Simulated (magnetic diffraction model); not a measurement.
**Solving a magnetic structure from powder neutron data: Zr4CrSn3**

Space group I4/mcm (no. 140), a = 11.0200 Å, c = 5.4840 Å.

```
site  atom       x       y    z
  8h    Sn  0.1659  0.3341    0
  4a    Sn       0       0  3/4
 16k    Zr  0.2621  0.4247  1/2
  4b    Cr       0     1/2  3/4
```

This is a made-up structure (elements placed in a structure type, unrelaxed), so the numbers test the method and describe no known phase.

Only Cr is taken to order (form factors of Cr2+); orders and moment sizes are assumed, and not adapted to the symmetry. Radiation: neutrons of λ = 2.52 Å, 2° to 70°; isotropic B of 0.15 Å² (Sn), 0.2 Å² (Zr) and 0.23 Å² (Cr). The intensities are simulated: I ∝ L Σ (|F_N|² + |F_M⊥|²) for unpolarised neutrons, with F_M = 2.695 fm/μB × Σ f(s) S exp(2πi Q·r) exp(−B s²) at Q = H ± k (one set where k and −k are equivalent), only the part normal to Q counting and L = 1/(sin²θ cos θ). For a modulated order the moment at position r is S exp(−2πi k·r) + c.c., with S = m/2 for a sine wave of amplitude m and S = m(u + iv)/2 for moments turning in a plane, u and v being orthogonal unit vectors in it; the phase factor of the sum at Q = H + k is then exp(2πi H·r). Form factors are spin-only for 3d ions and dipole or tabulated for f ions, scattering lengths are Sears's of 1992, and absorption is left out. A label names one of the reflections at its angle. The strongest nuclear line in the range is 100, and lines under 0.2 are left out.

Above the ordering temperature:

```tsv
2θ (°)	index	I
18.61	(1 1 0)	0.7
26.44	(2 0 0)	0.8
37.74	(2 2 0)	1.3
40.21	(2 1 1)	0.5
42.39	(3 1 0)	6.0
54.43	(4 0 0)	8.2
54.71	(0 0 2)	25.0
56.32	(3 2 1)	36.3
58.04	(3 3 0)	5.5
58.30	(1 1 2)	1.4
61.51	(4 2 0)	55.5
61.76	(2 0 2)	40.2
63.26	(4 1 1)	100.0
68.38	(2 2 2)	40.1
```

Below it (cell unchanged):

| 2θ (°) | I |
| --- | --- |
| 8.79 | 4.5 |
| 18.61 | 0.7 |
| 20.61 | 1.8 |
| 26.44 | 0.8 |
| 27.91 | 0.8 |
| 37.74 | 1.3 |
| 38.82 | 0.3 |
| 40.21 | 0.5 |
| 42.39 | 6.0 |
| 43.38 | 0.5 |
| 49.12 | 0.3 |
| 52.98 | 0.2 |
| 54.43 | 8.2 |
| 54.71 | 25.0 |
| 56.32 | 36.3 |
| 58.04 | 5.5 |
| 58.30 | 1.4 |
| 61.51 | 55.5 |
| 61.76 | 40.2 |
| 63.26 | 100.0 |
| 63.56 | 0.2 |
| 68.38 | 40.1 |

**Question.** Find the propagation vector, then choose among these models:
A. a sine wave with moments along [010] (amplitudes given), 1.23 μB on Cr; signs + at (0, 1/2, 3/4), + at (0, 1/2, 1/4)
B. a sine wave with moments along [100] (amplitudes given), 1.23 μB on Cr; signs + at (0, 1/2, 3/4), + at (0, 1/2, 1/4)
C. moments turning in the plane of [010] and [001], 1.23 μB on Cr; signs + at (0, 1/2, 3/4), + at (0, 1/2, 1/4)
D. moments turning in the plane of [100] and [010], 1.23 μB on Cr; signs + at (0, 1/2, 3/4), + at (0, 1/2, 1/4)

The new lines index as (0 0 1/3) at 8.79°, (1 1 1/3) at 20.61°, (2 0 1/3) at 27.91° and (2 2 1/3) at 38.82°, that is as H ± k with k = (0 0 1/3). Satellites come in pairs about each point of the reciprocal lattice.

Magnetic intensity, observed (below minus above) and for each model:

| 2θ (°) | index | observed | A | B | C | D |
| --- | --- | --- | --- | --- | --- | --- |
| 8.79 | (0 0 1/3) | 4.5 | 2.2 | 2.2 | 2.2 | 4.5 |
| 20.61 | (1 1 1/3) | 1.8 | 0.9 | 0.9 | 2.1 | 1.8 |
| 27.91 | (2 0 1/3) | 0.8 | 0.4 | 0.4 | 1.1 | 0.8 |
| 43.38 | (3 1 1/3) | 0.5 | 0.3 | 0.3 | 0.7 | 0.5 |

Model D matches.

The structure used: k = (0 0 1/3), moments turning in the plane of [100] and [010], 1.23 μB on Cr; signs + at (0, 1/2, 3/4), + at (0, 1/2, 1/4).

[Logs are printed without paths, hosts, clocks, repeated set-up lines and the standing remarks that a program may print on its own settings, such as how far it seeks lower states.]
